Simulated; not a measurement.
# SiTe2 monolayer (1T): energy less the reference against strain, fitted and tested on a withheld row

System: SiTe2 monolayer (1T), 1 Si and 2 Te in the cell. From the study “SiTe2 monolayer (1T) under uniaxial strain along the armchair direction, normal to a, with the width clamped”.

Method: DFT PBEsol, scalar-relativistic, plane waves, PAW; PAW set soft_1. Settings shared by all rows: cutoff 420 eV, 15×15×1 k-mesh. The width is clamped, so the contraction across the strain that a free sheet shows is left out. Spin-orbit coupling is left out, which can matter for the heavy elements here. The starting cell was built on a prototype and not taken from a measurement. The PAW files were made for PBE; the program adapts parts of them to the functional of the run, but their partial waves stay those of PBE, an approximation that was not tested in this session. Only the zone centre was solved, so an instability at another wavevector cannot show here.

Energies are extrapolated to zero smearing, and E0 is that at rest; the cell is clamped and the atoms are relaxed; all runs use 15×15×1 k points and Methfessel-Paxton smearing of 0.2 eV.

The table, with one value held back:

```tsv
strain (%)	energy less the reference (meV/atom)
-3	7.04
-2	3.01
-1	0.72
0	0.00
1	0.62
2	2.44
3	?
4	9.71
5	15.12
```

Q: Choose a law, fit it, and give the withheld energy less the reference (strain = 3 %).

**Law.** Counted from rest, the energy starts with the square of the strain, and a cubic term holds the first anharmonic part. In symbols, E = c2 x² + c3 x³, x in %, with energy less the reference in meV/atom.

**Fit.** Least squares on 7 rows gives c2 = 0.70746 and c3 = -0.021703.

```tsv
strain (%)	computed	fit	computed − fit
-3	7.04	6.953	0.087
-2	3.01	3.003	0.007
-1	0.72	0.729	-0.009
1	0.62	0.686	-0.066
2	2.44	2.656	-0.216
4	9.71	9.930	-0.220
5	15.12	14.974	0.146
```

The cubic term is negative, so stretching costs less than compression of the same size.

**Prediction.** At strain = 3 % the law predicts 5.781 meV/atom. The computed value is 5.46 meV/atom, 0.321 below the prediction. The row lies between fitted rows, so this is an interpolation. The miss is 2.4 times the rms residual of the fit, 0.136.

Measured cost of this study's runs, whether or not they are used above (PBEsol, SiTe2, 3 atoms, k-mesh 15×15×1, cutoff 420 eV), all on 8 threads of Arm Neoverse V2, shared host:

| run | runs | wall time |
| --- | --- | --- |
| cell relaxation | 2 | 8.5 to 12 s each |
| DFPT phonons | 9 | 41 to 68 s each |
| relaxation of atoms | 8 | 16 to 21 s each |

[Logs are printed without paths, hosts, clocks, repeated set-up lines and the standing remarks that a program may print on its own settings, such as how far it seeks lower states.]

[Hosts, paths, dates, database ids (printed as entryN), source tags and the programs' standing remarks are cut or masked in the printed files.]
